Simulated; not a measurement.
# YCl3 monolayer in a perpendicular field

What dipole does a perpendicular field induce in the YCl3 monolayer, and does the gap follow? A positive field points along +c.

Main program and level: unnamed code; plane-wave DFT, PBE-D3(BJ), built-in PAW.

This is a report of a sequence of runs, with most program output left out.

### Step 1. Starting point

The cell holds 8 atoms: 6 Cl and 2 Y. Cell: a = 7.168 Å, b = 7.168 Å, c = 37.568 Å, α = 90.0°, β = 90.0°, γ = 120.0°. Vacuum lies along c.

Structure file:

```cif
data_structure
_symmetry_space_group_name_H-M 'P 1'
_symmetry_Int_Tables_number 1
_cell_length_a 7.1675
_cell_length_b 7.1675
_cell_length_c 37.5684
_cell_angle_alpha 90.000
_cell_angle_beta 90.000
_cell_angle_gamma 120.000
_cell_volume 1671.43
loop_
_atom_site_label
_atom_site_type_symbol
_atom_site_fract_x
_atom_site_fract_y
_atom_site_fract_z
_atom_site_occupancy
Cl1 Cl 0.64000 0.00000 0.45650 1
Cl2 Cl 0.00000 0.64000 0.45650 1
Cl3 Cl 0.36000 0.36000 0.45650 1
Y4 Y 0.33333 0.66667 0.50000 1
Y5 Y 0.66667 0.33333 0.50000 1
Cl6 Cl 0.36000 0.00000 0.54350 1
Cl7 Cl 0.00000 0.36000 0.54350 1
Cl8 Cl 0.64000 0.64000 0.54350 1
```

### Step 2. Relaxing the slab

The starting cell is a guess, so the in-plane lattice and the atoms are relaxed first, with the slab cut off from its images along the normal.

input.yaml reads:

```yaml
crystal:
  lattice:
    - [7.1675, 0.0, 0.0]
    - [-3.58375, 6.2072370816, 0.0]
    - [0.0, 0.0, 37.5683800007]
  atoms:
    - { symbol: Cl, position: [0.64, 0.0, 0.4565009191] }
    - { symbol: Cl, position: [0.0, 0.64, 0.4565009191] }
    - { symbol: Cl, position: [0.36, 0.36, 0.4565009191] }
    - { symbol: "Y", position: [0.3333333333, 0.6666666667, 0.5] }
    - { symbol: "Y", position: [0.6666666667, 0.3333333333, 0.5] }
    - { symbol: Cl, position: [0.36, 0.0, 0.5434990809] }
    - { symbol: Cl, position: [0.0, 0.36, 0.5434990809] }
    - { symbol: Cl, position: [0.64, 0.64, 0.5434990809] }
  periodic: [true, true, false]
kpoints:
  mp_grid: { grid: [6, 6, 1] }
hamiltonian:
  xc: pbe
  dispersion: d3bj
scf:
  occupations: { method: fermi_dirac, width: 0.05 }
  convergence: { dr2_threshold: 1.0e-09 }
relax:
  f_tol: 0.004
  max_steps: 90
  cell: {}
output:
  write_potential: true
  write_density: true
  volumetric_format: npy
```

Started as:

```bash
> dft run input.yaml --threads 2 --pin off --max-ram 3072MiB --backend cpu --events-out ev --progress --plain --runs-dir out
```

The job ended after 4.4 min (2 threads of Intel Xeon at 2.50GHz (Skylake/Cascade Lake), shared host; peak memory 1.7 GiB; 8.5 min of CPU time).

Step by step:

```
step  energy less that of the first step (eV)  largest force component (eV/Å)  volume (Å³)
   1                                   0.0000                          1.1358      1671.43
   2                                  -0.9848                          0.0765      1644.75
   3                                  -1.0456                          0.0622      1597.51
   4                                  -1.0730                          0.0394      1544.68
   5                                  -1.0766                          0.0184      1534.01
   6                                  -1.0777                          0.0009      1531.47
  7*                                  -1.0775                          0.0009      1531.47
```

Relaxation steps marked * repeat the geometry before them on a plane-wave basis chosen anew for their cell, so energy and pressure can jump there.

The run keeps the 12 symmetry operations that it works with, so distortions that break them were not tested.

```
cell as run  before  after  change
      a (Å)   7.168  6.861  -4.3 %
      b (Å)   7.168  6.861  -4.3 %
```

The atoms that moved most (Å, along periodic axes as changes of fractional coordinates times the final cell, across vacuum about the mean position):

| atom | dx | dy | dz | length |
| --- | --- | --- | --- | --- |
| Cl3 | 0.014 | 0.024 | 0.148 | 0.150 |
| Cl1 | -0.028 | 0.000 | 0.148 | 0.150 |
| Cl2 | 0.014 | -0.024 | 0.148 | 0.150 |
| Cl7 | -0.014 | 0.024 | -0.148 | 0.150 |
| Cl6 | 0.028 | 0.000 | -0.148 | 0.150 |
| Cl8 | -0.014 | -0.024 | -0.148 | 0.150 |

The relaxed structure:

```cif
data_structure
_symmetry_space_group_name_H-M 'P 1'
_symmetry_Int_Tables_number 1
_cell_length_a 6.8608
_cell_length_b 6.8608
_cell_length_c 37.5684
_cell_angle_alpha 90.000
_cell_angle_beta 90.000
_cell_angle_gamma 120.000
_cell_volume 1531.47
loop_
_atom_site_label
_atom_site_type_symbol
_atom_site_fract_x
_atom_site_fract_y
_atom_site_fract_z
_atom_site_occupancy
Cl1 Cl 0.63591 0.00000 0.46043 1
Cl2 Cl 0.00000 0.63591 0.46043 1
Cl3 Cl 0.36409 0.36409 0.46043 1
Y4 Y 0.33333 0.66667 0.50000 1
Y5 Y 0.66667 0.33333 0.50000 1
Cl6 Cl 0.36409 0.00000 0.53957 1
Cl7 Cl 0.00000 0.36409 0.53957 1
Cl8 Cl 0.63591 0.63591 0.53957 1
```

Numbers from this step:

| Property | Result |
| --- | --- |
| gap on the k-mesh | 5.016 eV |

The lattice constant a goes from 7.168 to 6.861 Å.

### Step 3. Atoms held, field 0, start network

A sawtooth potential applies the field, turning back in the middle of the vacuum. With the dipole correction the typed value is the field outside the slab. The induced dipole is small, so the SCF threshold is tight.

The cell differs from the one that the last finished run ended in (c 37.568 → 20.973 Å).

input.yaml reads:

```yaml
crystal:
  lattice:
    - [6.8608478099, 0.0, 0.0]
    - [-3.4304239049, 5.9416684948, 0.0]
    - [0.0, 0.0, 20.9729479165]
  atoms:
    - { symbol: Cl, position: [0.6359083141, 0.0, 0.429124224] }
    - { symbol: Cl, position: [0.0, 0.6359083141, 0.429124224] }
    - { symbol: Cl, position: [0.3640916859, 0.3640916859, 0.429124224] }
    - { symbol: "Y", position: [0.3333333333, 0.6666666667, 0.5] }
    - { symbol: "Y", position: [0.6666666667, 0.3333333333, 0.5] }
    - { symbol: Cl, position: [0.3640916859, 0.0, 0.570875776] }
    - { symbol: Cl, position: [0.0, 0.3640916859, 0.570875776] }
    - { symbol: Cl, position: [0.6359083141, 0.6359083141, 0.570875776] }
kpoints:
  mp_grid: { grid: [6, 6, 1] }
  band_path:
    path: [[0, 0, 0], [0.5, 0, 0], [0.33333333, 0.33333333, 0], [0, 0, 0]]
    npoints: 16
hamiltonian:
  xc: pbe
  dispersion: d3bj
scf:
  occupations: { method: fermi_dirac, width: 0.02585 }
  convergence: { dr2_threshold: 1.0e-10 }
efield:
  axis: 3
  dipole_correction: true
  ramp_position: 0.97
  ramp_width: 0.06
  amplitude: 0
output:
  dos: { projected: true, e_range: [-6, 5] }
  write_potential: true
  write_density: true
  volumetric_format: npy
  elf: true
```

It took 73 s on 2 threads; peak memory 1.4 GiB; 2.4 min of CPU time.

This step gave:

| Quantity | Value |
| --- | --- |
| dipole along the normal | -1.74e-6 e·Å |
| gap along the path | 5.016 eV |
| smallest direct gap along the path | 5.016 eV |
| ionisation energy, upper face | 8.353 eV |
| electron affinity, upper face | 3.337 eV |
| gap, the smaller of path and mesh | 5.016 eV |

Running mean over a fixed 2.8 Å (it still follows the layers) of the planar mean; the ramp of the sawtooth is left out. Table of electron's electrostatic potential energy less the Fermi level by z:

| z (Å) | electron's electrostatic potential energy less the Fermi level (eV) |
| --- | --- |
| 2.91 | 5.83 |
| 3.35 | 5.83 |
| 3.79 | 5.83 |
| 4.08 | 5.83 |
| 4.52 | 5.83 |
| 4.95 | 5.83 |
| 5.39 | 5.83 |
| 5.83 | 5.83 |
| 6.12 | 5.81 |
| 6.55 | 5.74 |
| 6.99 | 5.39 |
| 7.43 | 4.30 |
| 7.86 | 2.74 |
| 8.30 | 1.33 |
| 8.59 | 0.445 |
| 9.03 | -1.16 |
| 9.47 | -2.75 |
| 9.90 | -3.59 |
| 10.34 | -3.69 |
| 10.63 | -3.69 |
| 11.07 | -3.59 |
| 11.51 | -2.75 |
| 11.94 | -1.16 |
| 12.38 | 0.445 |
| 12.67 | 1.33 |
| 13.11 | 2.74 |
| 13.54 | 4.30 |
| 13.98 | 5.39 |
| 14.42 | 5.74 |
| 14.86 | 5.81 |
| 15.15 | 5.83 |
| 15.58 | 5.83 |
| 16.02 | 5.83 |
| 16.46 | 5.83 |
| 16.89 | 5.83 |
| 17.19 | 5.83 |
| 17.62 | 5.83 |
| 18.06 | 5.83 |

The density of states has structure finer than the step of the table below, so its rows give means over 0.5 eV, whole bins alone (the curve runs from -6 to 4.48 eV). Peaks (eV: height): -4.57: 75.8, -4.35: 56.3, -2.91: 77.5, -2.86: 44.7, -2.72: 47.9, -2.66: 85.6, -2.55: 82.3.

Density of states against energy, zero at the Fermi level of the run, which the smearing sets inside the gap; means over each step:

```
energy (eV)  density of states (states/eV a cell)
       -5.0                                     0
       -4.5                                  9.77
       -4.0                                  16.8
       -3.5                                  9.47
       -3.0                                  19.0
       -2.5                                  16.6
       -2.0                                     0
       -1.5                                     0
       -1.0                                     0
       -0.5                                     0
        0.0                                     0
        0.5                                     0
        1.0                                     0
        1.5                                     0
        2.0                                     0
        2.5                                  5.50
        3.0                                  7.13
        3.5                                  10.5
        4.0                                0.0595
```

Projected DOS per atom over height of the atomic layer and energy from the Fermi level. Layers: Cl3 Y2 Cl3 from below.

Values in states/eV, 22 rows by 3 columns, each cell a mean:
```
0.02 0.22 0.02
0.07 2.07 0.07
0.10 3.43 0.10
0.21 3.78 0.21
0.07 1.31 0.07
0.00 0.00 0.00
0.00 0.00 0.00
0.00 0.00 0.00
0.00 0.00 0.00
0.00 0.00 0.00
0.00 0.00 0.00
0.00 0.00 0.00
0.00 0.00 0.00
0.00 0.00 0.00
1.80 0.08 1.80
3.25 0.33 3.25
1.52 0.40 1.52
3.11 1.50 3.11
1.43 0.89 1.43
0.24 0.15 0.24
0.00 0.00 0.00
0.00 0.00 0.00
```
Columns: height of the atomic layer (Å) from 9 to 12.0; rows upwards: energy from the Fermi level (eV) from -5.96 to 4.48.

Electronic bands along the path, in eV, zero at the Fermi level of the run, which the smearing sets inside the gap:

| point | band 29 | band 30 | band 31 | band 32 | band 33 | band 34 | band 35 | band 36 |
| --- | --- | --- | --- | --- | --- | --- | --- | --- |
| Γ | -2.60 | -2.60 | -2.58 | -2.58 | 2.97 | 3.06 | 3.06 | 3.15 |
| halfway | -2.78 | -2.65 | -2.58 | -2.55 | 2.71 | 2.79 | 2.99 | 3.24 |
| M | -2.71 | -2.65 | -2.54 | -2.52 | 2.50 | 2.68 | 2.94 | 3.21 |
| halfway | -2.68 | -2.66 | -2.59 | -2.55 | 2.51 | 2.60 | 2.90 | 3.32 |
| K | -2.82 | -2.66 | -2.59 | -2.59 | 2.53 | 2.53 | 2.86 | 3.43 |
| halfway | -2.70 | -2.68 | -2.62 | -2.55 | 2.69 | 2.71 | 2.96 | 3.27 |
| Γ | -2.60 | -2.60 | -2.58 | -2.58 | 2.97 | 3.06 | 3.06 | 3.15 |

Valence density in the ca plane at fractional y = 0.333, with atoms of Cl and Y within 0.2 Å of it. It is the smooth field of the valence electrons, not physical close to the nuclei.

Ten steps, logarithmic in the rise over the least value, from '0' (0.0 e/Å³) to '9' (3.5 e/Å³), each cell a mean:
```
00000000000000000000111124687886310000000000
00000000000000000001111124678875200000000000
00000000000000000001122344566653100000000000
00000000000000000001224677544321000000000000
00000000000000000001136899852210000000000000
00000000000000000001137999952100000000000000
00000000000000000001237999852100000000000000
00000000000000000012335888642110000000000000
00000000000000000134555555422110000000000000
00000000000000001356776432211110000000000000
00000000000000001468887532111100000000000000
00000000000000002478687531100000000000000000
00000000000000001468887531100000000000000000
00000000000000001356775421111110000000000000
00000000000000000134443211233321000000000000
00000000000000000011221112456543100000000000
00000000000000000000011123578874200000000000
00000000000000000000000124687786310000000000
```
Columns run along c (16.0 Å, from fractional 0.08 to 0.85 of the cell), rows up along a (6.9 Å). Atoms in or near the plane, at fractional coordinates: Cl at (0.43, 0.36), Y at (0.50, 0.67), Cl at (0.57, 0.00).

ELF in the ca plane at fractional y = 0.333, with atoms of Cl and Y within 0.2 Å of it. It is the smooth field of the valence electrons, not physical close to the nuclei.

Ten even steps from '0' (0.00) to '9' (0.89), each cell a mean:
```
00000000000000000000000037986799842000000000
00000000000000000000000014899999731000000000
00000000000000000000000011479987420000000000
00000000000000000000002576324653100000000000
00000000000000000000006999830110000000000000
00000000000000000000018967950000000000000000
00000000000000000000017978940000000000000000
00000000000000000123313898610000000000000000
00000000000000002468863343100000000000000000
00000000000000024799998410000000000000000000
00000000000000136899789841000000000000000000
00000000000000136998579851000000000000000000
00000000000000126899899851000000000000000000
00000000000000024799999730011110000000000000
00000000000000002467886300356653100000000000
00000000000000000123432003799987420000000000
00000000000000000000000026999999731000000000
00000000000000000000000037996799842000000000
```
Columns run along c (16.0 Å, from fractional 0.08 to 0.85 of the cell), rows up along a (6.9 Å). Atoms in or near the plane, at fractional coordinates: Cl at (0.43, 0.36), Y at (0.50, 0.67), Cl at (0.57, 0.00).

Electrostatic potential energy in the ca plane at fractional y = 0.333, with atoms of Cl and Y within 0.2 Å of it. With pseudopotentials it is smooth inside the atoms' cores, unlike the true potential.

Values in eV, 10 rows by 16 columns, each cell a mean:
```
  3   3   3   3   3   3   2   1  -1 -10 -40  -7   3   3   3   3
  3   3   3   3   3   3   2  -1  -9 -10  -8   1   3   3   3   3
  3   3   3   3   3   3   2  -4 -35 -35  -4   2   3   3   3   3
  3   3   3   3   3   3   2  -5 -39 -39  -5   2   3   3   3   3
  3   3   3   3   3   3   1  -4 -19 -19  -2   2   3   3   3   3
  3   3   3   3   3   3  -3 -29  -8  -3   1   2   3   3   3   3
  3   3   3   3   3   3  -9 -44 -11   0   2   2   3   3   3   3
  3   3   3   3   3   3  -1 -18  -3   1   2   2   3   3   3   3
  3   3   3   3   3   3   2   1   0  -1  -6   1   3   3   3   3
  3   3   3   3   3   3   2   2   1  -9 -40  -7   3   3   3   3
```
Columns run along c (16.0 Å, from fractional 0.08 to 0.85 of the cell; values clipped at the 3rd and 97th percentile), rows up along a (6.9 Å). Atoms in or near the plane, at fractional coordinates: Cl at (0.43, 0.36), Y at (0.50, 0.67), Cl at (0.57, 0.00).

The gap is 5.02 eV, with the valence edge 8.35 eV and the conduction edge 3.34 eV under the upper vacuum level.

### Step 4. Single point, field 0.1 V/Å

Edit input.yaml of step 3 so:

```diff
@@ -28,7 +28,6 @@
   dipole_correction: true
-  ramp_position: 0.97
-  ramp_width: 0.06
-  amplitude: 0
+  ramp_position: 0.9285
+  ramp_width: 0.143
+  amplitude: 0.1
 output:
-  dos: { projected: true, e_range: [-6, 5] }
   write_potential: true
@@ -36,2 +35 @@
   volumetric_format: npy
-  elf: true
```

It took 68 s on 2 threads; peak memory 1.3 GiB.

The dipole is 0.0864 e·Å, and the gap 5.013 eV.

### Step 5. Single point, field -0.1 V/Å

Edit input.yaml of step 4 so:

```diff
@@ -30,3 +30,3 @@
   ramp_width: 0.143
-  amplitude: 0.1
+  amplitude: -0.1
 output:
```

It took 73 s on 2 threads; peak memory 1.3 GiB; 2.4 min of CPU time.

The dipole is -0.0864 e·Å, and the gap 5.013 eV.

### Step 6. Response, atoms held

This step: plane-wave DFT, PBE-D3(BJ), built-in PAW; response to a field along the normal, atoms held.

The dipoles give the slope, and the difference of two potentials shows where the field is screened.

Numbers from this step:

```yaml
equivalent_conductor_thickness_p_eps_0ae: 3.836 Å
distance_between_the_outer_atoms: 2.973 Å
```

Table of dipole of the cell by applied field:

| applied field (V/Å) | dipole of the cell (e·Å) |
| --- | --- |
| -0.1000 | -0.0864 |
| 0.0000 | -1.7e-6 |
| 0.1000 | 0.0864 |

Local field over the applied field, running mean. From the potentials at -0.1 and 0.1 V/Å; running mean over 2.5 Å. The local field over applied field by z:

```csv
z (Å),local field over applied field
4.08,1.000
4.37,1.000
4.81,0.999
5.10,0.999
5.53,0.996
5.83,0.991
6.12,0.983
6.55,0.953
6.85,0.915
7.14,0.856
7.57,0.737
7.86,0.646
8.30,0.510
8.59,0.427
8.88,0.360
9.32,0.292
9.61,0.270
9.90,0.261
10.34,0.257
10.63,0.257
11.07,0.261
11.36,0.270
11.65,0.292
12.09,0.360
12.38,0.427
12.67,0.510
13.11,0.646
13.40,0.737
13.84,0.856
14.13,0.915
14.42,0.953
14.86,0.983
15.15,0.991
15.44,0.996
15.88,0.999
16.17,0.999
16.60,1.000
16.89,1.000
```

Electrons, planar mean, per unit field. Table of induced electron density by z:

```
z (Å)  induced electron density (e/Å³ per V/Å)
  4.5                                   8.0e-7
  5.0                                   3.4e-6
  5.5                                   1.3e-5
  6.0                                   5.1e-5
  6.5                                   1.8e-4
  7.0                                   5.7e-4
  7.5                                  0.00162
  8.0                                  0.00323
  8.5                                  0.00263
  9.0                                   7.4e-4
  9.5                                  -4.9e-4
 10.0                                 -0.00113
 10.5                                   3.4e-5
 11.0                                  0.00116
 11.5                                   4.0e-4
 12.0                                  -8.3e-4
 12.5                                 -0.00275
 13.0                                 -0.00315
 13.5                                 -0.00154
 14.0                                  -5.4e-4
 14.5                                  -1.7e-4
 15.0                                  -4.7e-5
 15.5                                  -1.2e-5
 16.0                                  -3.1e-6
 16.5                                  -7.6e-7
```

The smaller of the gaps on the path and on the k-mesh, counted as 0 under 0.03 eV; in a wide-gap layer a fall can come from a state in the tilted vacuum. The gap stays at 5.01 eV for applied field from -0.1 to 0.1 V/Å.

By hand: between -0.1 and 0.1 V/Å the dipole changes by 0.1728 e·Å, a slope of 0.8642 e·Å²/V. A perfect conductor of thickness t has p = ε₀AEt, so t = 180.95 × 0.8642 / 40.765 = 3.84 Å (e/ε₀ = 180.95 V·Å, A in Å²).

The induced dipole is that of a conductor 3.84 Å thick.

### Step 7. What came out

```
gap without field                          : 5.02 eV
ionisation energy, upper face              : 8.35 eV
electron affinity, upper face              : 3.34 eV
equivalent conductor thickness, atoms held : 3.84 Å
```

In words: The induced dipole equals that of a perfect conductor 3.84 Å thick, while the outer atoms lie 2.97 Å apart; an out-of-plane ε follows only once a thickness t is chosen, by 1 − 1/ε = 3.84 Å / t. The gap stays within 0.01 eV of 5.02 eV over the fields run, up to 0.1 V/Å in size. Semilocal functionals give gaps that are too small, and excitons are not included. Spin-orbit coupling is left out.

[Logs are printed without paths, hosts, clocks, repeated set-up lines and the standing remarks that a program may print on its own settings, such as how far it seeks lower states.]

[Hosts, paths, dates, database ids (printed as entryN), source tags and the programs' standing remarks are cut or masked in the printed files.]

[Maps of the electrostatic potential energy from the program leave out the sawtooth potential of an applied field or a dipole correction, so their vacuum need not be flat; planar profiles and work functions include it.]
